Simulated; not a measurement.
# Au(111) / 4.5 Å vacuum / Re(0001) under bias

Aim: the current through Au(111) / 4.5 Å vacuum / Re(0001) against voltage, with the density solved under bias.

Method: plane-wave DFT, LDA, PAW files; density and current solved under bias between two reservoirs (Landauer), atoms on ideal sites; PAW set soft_1.

**1. The starting structure**

The cell holds 23 atoms: 11 Au and 12 Re. Cell: a = 2.884 Å, b = 2.884 Å, c = 64.519 Å, α = 90.0°, β = 90.0°, γ = 120.0°. It derives from Au and Re. Regions: left lead, 11 atoms (11 Au); right lead, 12 atoms (12 Re). Vacuum lies along c.

**2. Current against voltage**

The density is solved on a 8×8 mesh with one point along the slab's normal, since vacuum closes the cell; the transmission takes a finer 22×22 mesh, because tunnelling weighs small parts of the zone. The current is taken at 300 K, and the energy step of 0.036 eV resolves that Fermi function; the density is filled with the wider smearing of 0.1 eV, which the coarser mesh needs. The outer part of each lead acts as a reservoir. Both signs of the bias are run because the two electrodes differ.

Contents of input.yaml:

```yaml
crystal:
  lattice:
    - [2.8837582304, 0.0, 0.0]
    - [-1.4418791152, 2.4974078859, 0.0]
    - [0.0, 0.0, 64.5194799194]
  atoms:
    - { symbol: Au, position: [0.0, 0.0, 0.1084943649] }
    - { symbol: Au, position: [0.3333333333, 0.6666666667, 0.1449884399] }
    - { symbol: Au, position: [0.6666666667, 0.3333333333, 0.1814825148] }
    - { symbol: Au, position: [0.0, 0.0, 0.2179765898] }
    - { symbol: Au, position: [0.3333333333, 0.6666666667, 0.2544706647] }
    - { symbol: Au, position: [0.6666666667, 0.3333333333, 0.2909647396] }
    - { symbol: Au, position: [0.0, 0.0, 0.3274588146] }
    - { symbol: Au, position: [0.3333333333, 0.6666666667, 0.3639528895] }
    - { symbol: Au, position: [0.6666666667, 0.3333333333, 0.4004469645] }
    - { symbol: Au, position: [0.0, 0.0, 0.4369410394] }
    - { symbol: Au, position: [0.3333333333, 0.6666666667, 0.4734351143] }
    - { symbol: Re, position: [0.3333333333, 0.6666666667, 0.5431814918] }
    - { symbol: Re, position: [0.6666666667, 0.3333333333, 0.574847323] }
    - { symbol: Re, position: [0.3333333333, 0.6666666667, 0.6065131542] }
    - { symbol: Re, position: [0.6666666667, 0.3333333333, 0.6381789854] }
    - { symbol: Re, position: [0.3333333333, 0.6666666667, 0.6698448166] }
    - { symbol: Re, position: [0.6666666667, 0.3333333333, 0.7015106478] }
    - { symbol: Re, position: [0.3333333333, 0.6666666667, 0.733176479] }
    - { symbol: Re, position: [0.6666666667, 0.3333333333, 0.7648423102] }
    - { symbol: Re, position: [0.3333333333, 0.6666666667, 0.7965081414] }
    - { symbol: Re, position: [0.6666666667, 0.3333333333, 0.8281739727] }
    - { symbol: Re, position: [0.3333333333, 0.6666666667, 0.8598398039] }
    - { symbol: Re, position: [0.6666666667, 0.3333333333, 0.8915056351] }
kpoints:
  mp_grid: { grid: [8, 8, 1] }
hamiltonian:
  xc: lda
  pseudopotentials: { kind: paw, paw: { folder: soft_1 }, xc_functional: pbe }
scf:
  occupations: { method: fermi_dirac, width: 0.1 }
  max_iter: 80
output:
  current_voltage:
    leads: [[4, 5], [16, 18]]
    bias: [0.8, -0.8, 1.6, -1.6]
    kmesh: [22, 22]
    de: 0.036
    electrode_ends: [10, 11]
  write_potential: true
  write_density: true
  volumetric_format: npy
  elf: true
```

On the command line:

```
dft run input.yaml --threads 4 --pin off --max-ram 15360MiB --backend cpu --events-out ev --progress --plain --runs-dir out
```

Numbers of over 12 decimals in the logs are rounded to 6 here.

The log of the run:

```text
Engine: dft, aarch64-unknown-linux-gnu
Pseudopotentials: kind: paw
Pseudopotential: Au, paw, valence charge 19, recommended cutoff 420 eV (normal), soft_1/Au.paw
Pseudopotential: Re, paw, valence charge 15, recommended cutoff 420 eV (normal), soft_1/Re.paw
Functional definition: SPW92
  exchange = slater_x
  correlation = pw_c
Crystal: 23 atoms, lattice volume = 464.664 Å³
Basis set: ecut = 420 eV, 9083 PW (Γ)
Bands: 234, of which v1, the nominal top of the filled ones, is band 195 counted from 1 (194 counted from 0)
Symmetry: 6 space group operations
Space group: P3m1 (ITA 156), of the structure as read, at distance tolerance 7.7e-5 Å
k-points: 10 of 64 (time reversal used)
Non-local potential: Au, projectors of the file, l = 0: 3, l = 1: 2, l = 2: 2, l = 3: 1
Non-local potential: Re, projectors of the file, l = 0: 3, l = 1: 2, l = 2: 2, l = 3: 1
PAW form: soft (Blöchl's): semilocal exchange-correlation on the pseudo side does not see the compensation charge
PAW frozen core: Au, regenerated for the run's functional, and the local potential with it (the file was generated under x = pbe(κ = 0.804, μ = 0.219515), c = pbe(β = 0.066725))
PAW frozen core: Re, regenerated for the run's functional, and the local potential with it (the file was generated under x = pbe(κ = 0.804, μ = 0.219515), c = pbe(β = 0.066725))
PAW one-centre angular grid: Au, 590 points (default); XC on 64 Gauss nodes
PAW one-centre angular grid: Re, 590 points (default); XC on 64 Gauss nodes
Initial wavefunctions: pseudopotential atomic-orbital guess
Functional: x = slater, c = lda
SCF iter   1: F=—  HF=-268857.900885 eV  |F-HF|=—  |Δ(HF+E_count)|=         —  Δρ=1.46e-1  dr2=2.18e4  ethr=3.10e-3  ⟨swp⟩=6.9  Hψ=8820  notcnv=0  defer=18
preconditioner: auto → LDOS  [metal: Δε(μ)=0.007 eV  Ē_g=6.154 eV  σ=0.100 eV  W_gap=0.02  n_scr=156 (ndim 8)  ℏωp=24.7 eV  f_vac=0.190  D(μ)=33.87/eV (n_scr^D=392)  β→1.0]
SCF iter   2: F=—  HF=-268835.457024 eV  |F-HF|=—  |Δ(HF+E_count)|=    2.24e1  Δρ=5.72e-2  dr2=9.53e2  ethr=3.10e-3  ⟨swp⟩=3.1  Hψ=5742  notcnv=0  defer=66
SCF iter   3: F=—  HF=-268830.816818 eV  |F-HF|=—  |Δ(HF+E_count)|=    4.64e0  Δρ=3.94e-2  dr2=1.83e2  ethr=3.10e-3  ⟨swp⟩=3.5  Hψ=5474  notcnv=0  defer=129
SCF iter   4: F=—  HF=-268827.151296 eV  |F-HF|=—  |Δ(HF+E_count)|=    3.67e0  Δρ=7.47e-3  dr2=3.01e1  ethr=3.10e-3  ⟨swp⟩=2.6  Hψ=3953  notcnv=0  defer=143
SCF iter   5: F=—  HF=-268827.015606 eV  |F-HF|=—  |Δ(HF+E_count)|=   1.36e-1  Δρ=2.88e-3  dr2=1.42e0  ethr=3.10e-3  ⟨swp⟩=2.0  Hψ=2703  notcnv=0  defer=138
SCF iter   6: F=—  HF=-268826.973752 eV  |F-HF|=—  |Δ(HF+E_count)|=   4.19e-2  Δρ=9.39e-4  dr2=2.84e-1  ethr=3.66e-4  ⟨swp⟩=2.1  Hψ=3340  notcnv=0  defer=137
SCF iter   7: F=—  HF=-268826.972580 eV  |F-HF|=—  |Δ(HF+E_count)|=   1.17e-3  Δρ=4.16e-4  dr2=1.40e-1  ethr=7.31e-5  ⟨swp⟩=1.7  Hψ=2537  notcnv=0  defer=128
SCF iter   8: F=—  HF=-268826.972444 eV  |F-HF|=—  |Δ(HF+E_count)|=   1.36e-4  Δρ=1.59e-4  dr2=1.07e-2  ethr=3.60e-5  ⟨swp⟩=1.3  Hψ=2251  notcnv=0  defer=128
SCF iter   9: F=—  HF=-268826.972442 eV  |F-HF|=—  |Δ(HF+E_count)|=   2.18e-6  Δρ=4.27e-5  dr2=2.11e-4  ethr=2.75e-6  ⟨swp⟩=1.3  Hψ=2456  notcnv=0  defer=128
SCF iter  10: F=—  HF=-268826.972500 eV  |F-HF|=—  |Δ(HF+E_count)|=   5.79e-5  Δρ=3.82e-5  dr2=9.50e-5  ethr=5.42e-8  ⟨swp⟩=2.1  Hψ=3215  notcnv=0  defer=128
SCF iter  11: F=—  HF=-268826.973570 eV  |F-HF|=—  |Δ(HF+E_count)|=   1.07e-3  Δρ=4.91e-5  dr2=2.21e-5  ethr=2.44e-8  ⟨swp⟩=2.0  Hψ=3371  notcnv=0  defer=128
SCF iter  12: F=—  HF=-268826.973564 eV  |F-HF|=—  |Δ(HF+E_count)|=   5.52e-6  Δρ=6.52e-6  dr2=4.63e-7  ethr=5.68e-9  ⟨swp⟩=2.5  Hψ=3372  notcnv=0  defer=128
SCF iter  13: F=-268826.973564 eV  HF=-268826.973564 eV  |F-HF|=2.91e-8  |Δ(HF+E_count)|=   7.70e-8  Δρ=2.07e-6  dr2=4.14e-8  ethr=2.57e-11  ⟨swp⟩=12.8  Hψ=8452  notcnv=0
SCF 1 converged in 13 iterations: F = -268826.973564 eV  dr2 = 4.14e-8
  greatest PAW one-centre occupation: 1.001 electrons in one spin orbital (limit 2), on the Au atom at site 3 (counted from 0), in its partial waves of l = 0
bias +0 V, iteration  1: dr2 1.31e-1 eV, mean Fermi level 16.0518 eV
bias +0 V, iteration  2: dr2 1.77e-3 eV, mean Fermi level 16.0487 eV
bias +0 V, iteration  3: dr2 6.54e-4 eV, mean Fermi level 16.0527 eV
bias +0 V, iteration  4: dr2 1.05e-4 eV, mean Fermi level 16.0523 eV
bias +0 V, iteration  5: dr2 1.06e-5 eV, mean Fermi level 16.0522 eV
bias +0 V, iteration  6: dr2 1.01e-6 eV, mean Fermi level 16.0521 eV
bias +0 V, iteration  7: dr2 1.10e-7 eV, mean Fermi level 16.0521 eV
bias +0 V, iteration  8: dr2 6.01e-9 eV, mean Fermi level 16.0521 eV
bias +0.8 V, iteration  1: dr2 4.09e2 eV, mean Fermi level 16.2855 eV
bias +0.8 V, iteration  2: dr2 1.31e2 eV, mean Fermi level 16.1422 eV
bias +0.8 V, iteration  3: dr2 5.12e-1 eV, mean Fermi level 16.0445 eV
bias +0.8 V, iteration  4: dr2 7.11e-2 eV, mean Fermi level 16.0453 eV
bias +0.8 V, iteration  5: dr2 8.79e-3 eV, mean Fermi level 16.0461 eV
bias +0.8 V, iteration  6: dr2 7.44e-4 eV, mean Fermi level 16.0465 eV
bias +0.8 V, iteration  7: dr2 1.82e-3 eV, mean Fermi level 16.0465 eV
bias +0.8 V, iteration  8: dr2 6.15e-5 eV, mean Fermi level 16.0465 eV
bias +0.8 V, iteration  9: dr2 1.88e-5 eV, mean Fermi level 16.0466 eV
bias +0.8 V, iteration 10: dr2 1.16e-6 eV, mean Fermi level 16.0466 eV
bias +0.8 V, iteration 11: dr2 1.36e-7 eV, mean Fermi level 16.0466 eV
bias +0.8 V, iteration 12: dr2 1.03e-8 eV, mean Fermi level 16.0466 eV
bias -0.8 V, iteration  1: dr2 9.37e-2 eV, mean Fermi level 16.0528 eV
bias -0.8 V, iteration  2: dr2 1.76e-2 eV, mean Fermi level 16.0513 eV
bias -0.8 V, iteration  3: dr2 3.71e-3 eV, mean Fermi level 16.0503 eV
bias -0.8 V, iteration  4: dr2 1.99e-4 eV, mean Fermi level 16.0500 eV
bias -0.8 V, iteration  5: dr2 4.14e-5 eV, mean Fermi level 16.0502 eV
bias -0.8 V, iteration  6: dr2 1.04e-5 eV, mean Fermi level 16.0501 eV
bias -0.8 V, iteration  7: dr2 7.85e-8 eV, mean Fermi level 16.0501 eV
bias +1.6 V, iteration  1: dr2 2.27e0 eV, mean Fermi level 16.0411 eV
bias +1.6 V, iteration  2: dr2 8.88e-2 eV, mean Fermi level 16.0407 eV
bias +1.6 V, iteration  3: dr2 2.53e-2 eV, mean Fermi level 16.0378 eV
bias +1.6 V, iteration  4: dr2 7.85e-3 eV, mean Fermi level 16.0397 eV
bias +1.6 V, iteration  5: dr2 1.24e-3 eV, mean Fermi level 16.0390 eV
bias +1.6 V, iteration  6: dr2 4.51e-4 eV, mean Fermi level 16.0388 eV
bias +1.6 V, iteration  7: dr2 6.23e-5 eV, mean Fermi level 16.0389 eV
bias +1.6 V, iteration  8: dr2 3.30e-6 eV, mean Fermi level 16.0388 eV
bias +1.6 V, iteration  9: dr2 6.33e-7 eV, mean Fermi level 16.0388 eV
bias +1.6 V, iteration 10: dr2 1.32e-7 eV, mean Fermi level 16.0388 eV
bias +1.6 V, iteration 11: dr2 1.17e-8 eV, mean Fermi level 16.0388 eV
bias -1.6 V, iteration  1: dr2 5.11e-1 eV, mean Fermi level 16.0586 eV
bias -1.6 V, iteration  2: dr2 1.62e-1 eV, mean Fermi level 16.0520 eV
bias -1.6 V, iteration  3: dr2 2.27e-2 eV, mean Fermi level 16.0480 eV
bias -1.6 V, iteration  4: dr2 1.30e-2 eV, mean Fermi level 16.0494 eV
bias -1.6 V, iteration  5: dr2 8.99e-4 eV, mean Fermi level 16.0484 eV
bias -1.6 V, iteration  6: dr2 8.09e-5 eV, mean Fermi level 16.0479 eV
bias -1.6 V, iteration  7: dr2 1.03e-5 eV, mean Fermi level 16.0480 eV
bias -1.6 V, iteration  8: dr2 7.28e-6 eV, mean Fermi level 16.0481 eV
bias -1.6 V, iteration  9: dr2 1.46e-7 eV, mean Fermi level 16.0481 eV
bias -1.6 V, iteration 10: dr2 2.89e-8 eV, mean Fermi level 16.0481 eV
transmission: 196 of 1924 steps passed
transmission: 385 of 1924 steps passed
[...]
transmission: 2080 of 2080 steps passed
WARN: The output density's exchange-correlation potential varies sharply where the density is thin. Do not read a vacuum level from v_tot or v_xc, or from such a field of the output density. On a cell that repeats whose density bears no net charge and no dipole along the vacuum's axis use v_es (v_loc + v_h of the components); under efield.dipole_correction with no amplitude use v_es + v_field, which holds any externa [...]
SCF converged after 13 iterations
Free energy (F): -268826.973564 eV
Harris-Foulkes:  -268826.973564 eV  (|F-HF|=2.91e-8)
Internal energy: -268826.344335 eV  (E = F + TS)
E sigma→0 (E₀):  -268826.658950 eV
Entropy (-TS):   -0.629230 eV (-27.358 meV/atom)
Fermi energy:    16.045835 eV
--- Per-component energies (eV) ---
  E_band       = -5514.986813
  E_kinetic    = 12638.332736
  E_local      = -630918.582940  (includes V_loc(G=0)·N_el)
  E_nonlocal   = 2198.054081
  E_hartree    = 311612.685868
  E_xc         = -6599.425426
  E_vxc        = -6353.272754  (∫ρ·V_xc dr)
  E_paw        = -205286.426100  (= ΣΔE_a)
  E_vpaw       = -6304.931217  (= ΣTr[D̂ρ^β])
  E_aug_tail   = 0.017979  (compensation charges beyond the density's cutoff)
  E_ewald      = 247519.419221
  E_core_change = 9.580245  (= ΣΔE_core)
  E_smearing   = -0.629230  (= −TS)
  E_closure    = -0.000000  (closes the sum)
  Σ components = -268826.973564   (vs F -268826.973564, Δ=0.00e0)
--- Band table (eV; the first three rows and the last of 10) ---
  k-point 0: bands = [... 191 lower, 14.7737, 14.7737, 15.0268, 15.0436, 15.0436, 15.1644, 15.1909, 15.1909, ... 35 higher]
  k-point 1: bands = [... 191 lower, 14.8118, 14.8703, 14.8990, 14.9157, 14.9495, 15.1866, 15.2109, 15.5020, ... 35 higher]
  k-point 2: bands = [... 191 lower, 15.1613, 15.1836, 15.3282, 15.4203, 15.5542, 15.6545, 15.8995, 15.9269, ... 35 higher]
  k-point 9: bands = [... 191 lower, 17.7208, 17.9148, 17.9258, 18.0877, 18.1230, 18.1663, 18.2173, 18.3762, ... 35 higher]
--- Current–voltage curve ---
  leads      : [4, 5] from 7.00 to 30.55 and [16, 18] from 35.05 to 57.52 Å, reservoirs outside 21.98 and 43.22
  electrodes : end at 30.55 and 35.05 Å
  density    : 258 bands, filled at a thermal energy of 1.000e-1 eV; current at 300 K
  bias (V)   current (A)   every other point   every other energy   edges, levels   drop (V)   electrons moved   misfit (meV)   iterations
        +0      0.0000e0            0.0000e0             0.0000e0        0.0000e0     +0.000            0.00e0           49.1   8
      +0.8     6.3911e-6           5.9697e-6            6.3825e-6       4.5635e-7     +0.731           8.69e-3           49.9   12
      -0.8    -6.8772e-6          -6.0772e-6           -6.8806e-6       1.5450e-7     -0.737          -1.14e-2           52.5   7
      +1.6     1.5086e-5           1.3748e-5            1.5083e-5       9.7030e-8     +1.473           1.30e-2           89.6   11
      -1.6    -1.3978e-5          -1.3391e-5           -1.3965e-5       4.9496e-8     -1.477          -2.02e-2           80.3   10
  At 0 V the conductance is 5.4767e-6 S, 7.6045e13 S/m².
```

Wall time 23 min (4 threads of Arm Neoverse V1, shared host); peak memory 3.2 GiB; 66 min of CPU time.

Reading the cycles: dr2 is the Hartree energy of the density residual (eV), the measure of convergence; HF is the Harris–Foulkes estimate of the energy, which meets the free energy F at convergence.

Numbers from this step:

* free energy: -268826.9736 eV
* energy at zero smearing: -268826.6589 eV
* Fermi energy: 16.05 eV
* conductance at 0 V: 7.60e13 S/m²
* conductance at 0 V per cell: 0.07068 G₀
* current at 0.8 V: 6.39e-6 A
* voltage drop at 0.8 V: 0.7311 V
* current at -0.8 V: -6.88e-6 A
* voltage drop at -0.8 V: -0.7373 V
* current at 1.6 V: 1.51e-5 A
* voltage drop at 1.6 V: 1.473 V
* current at -1.6 V: -1.40e-5 A
* voltage drop at -1.6 V: -1.477 V
* cell area: 7.202 Å²
* I/V at the lowest positive bias, per cell: 0.1031 G₀

Cell area 7.202 Å². Table of current through one cell, I by bias:

```tsv
bias (V)	current through one cell, I (μA)
-1.60	-14.0
-0.80	-6.88
0.00	0
0.80	6.39
1.60	15.1
```

Curves for up to five of the biases; the window between the two Fermi levels is ±V/2. Table of transmission per spin, zone mean by energy, zero at the mean Fermi level; read off at these points:

```tsv
energy (eV)	0 V	0.8 V	-0.8 V	1.6 V	-1.6 V
-1.080	-	-	-	0.100	0.0892
-1.008	-	-	-	0.0913	0.0813
-0.900	-	-	-	0.0960	0.116
-0.828	-	-	-	0.0859	0.100
-0.720	-	-	-	0.0525	0.107
-0.648	-	0.106	0.119	0.0461	0.120
-0.576	-	0.108	0.158	0.0471	0.139
-0.468	-	0.0920	0.171	0.0634	0.137
-0.396	-	0.0786	0.157	0.0445	0.102
-0.288	0.117	0.0563	0.142	0.0863	0.123
-0.252	0.127	0.0630	0.146	0.0954	0.155
-0.216	0.119	0.0686	0.125	0.103	0.176
-0.144	0.112	0.0686	0.106	0.118	0.174
-0.036	0.0798	0.0794	0.109	0.161	0.170
0.000	0.0736	0.0749	0.106	0.164	0.154
0.036	0.0594	0.0929	0.104	0.161	0.142
0.144	0.0734	0.119	0.105	0.138	0.0994
0.216	0.0662	0.146	0.0869	0.172	0.0946
0.288	0.0925	0.177	0.0815	0.159	0.0891
0.396	-	0.162	0.0682	0.174	0.0821
0.468	-	0.150	0.0791	0.162	0.0864
0.576	-	0.136	0.0639	0.154	0.0678
0.648	-	0.135	0.102	0.158	0.0659
0.720	-	-	-	0.145	0.0868
0.828	-	-	-	0.145	0.0875
0.900	-	-	-	0.164	0.0782
1.008	-	-	-	0.160	0.0858
1.080	-	-	-	0.157	0.0942
```

The open channels of the leads at 0 V, zone mean by energy, zero at the Fermi level:

```tsv
energy (eV)	channels left	channels right
-0.288	0.775	1.64
-0.252	0.800	1.63
-0.216	0.800	1.68
-0.180	0.800	1.53
-0.144	0.800	1.55
-0.108	0.800	1.44
-0.072	0.800	1.62
-0.036	0.800	1.67
0.000	0.800	1.57
0.036	0.800	1.51
0.072	0.800	1.44
0.108	0.800	1.47
0.144	0.800	1.56
0.180	0.800	1.46
0.216	0.787	1.47
0.252	0.787	1.46
0.288	0.787	1.47
```

The Hartree potential energy less that at 0 V, planar mean by z:

```tsv
z (Å)	0.8 V (eV)	-0.8 V (eV)	1.6 V (eV)	-1.6 V (eV)
0	-0.0208	0.0127	-0.0443	0.0283
5	0.347	-0.348	0.691	-0.697
10	0.391	-0.393	0.779	-0.789
15	0.374	-0.376	0.743	-0.757
20	0.357	-0.359	0.708	-0.722
25	0.356	-0.355	0.701	-0.712
30	0.336	-0.330	0.674	-0.619
35	-0.357	0.346	-0.730	0.690
40	-0.365	0.371	-0.754	0.735
45	-0.383	0.382	-0.774	0.762
50	-0.402	0.393	-0.807	0.787
55	-0.406	0.398	-0.814	0.796
60	-0.353	0.345	-0.709	0.691
```

ELF in the ca plane at fractional y = 0.667, with atoms of Au and Re within 0.2 Å of it. It is the smooth field of the valence electrons, not physical close to the nuclei.

Ten even steps from '0' (0.03) to '9' (0.75), each cell a mean:
```
24554323455322222221000124443343244334433442
24554323455321222221000124544343244334444442
23443222344322344432100012344334333344344343
22222212222223566643200001488854433443788534
22221111122224689753200002797864544534978734
22221111122224689753200002796864544534978734
22222111222223567643200001589854533444798634
23343222343222345432100012345434333343344344
```
Columns run along c (16.0 Å, from fractional 0.38 to 0.63 of the cell), rows up along a (2.9 Å). Atoms in or near the plane, at fractional coordinates: Au at (0.47, 0.33), Re at (0.54, 0.33), Re at (0.61, 0.33).

[end of part 1 of 2]

[Logs are printed without paths, hosts, clocks, repeated set-up lines and the standing remarks that a program may print on its own settings, such as how far it seeks lower states.]

[Hosts, paths, dates, database ids (printed as entryN), source tags and the programs' standing remarks are cut or masked in the printed files.]
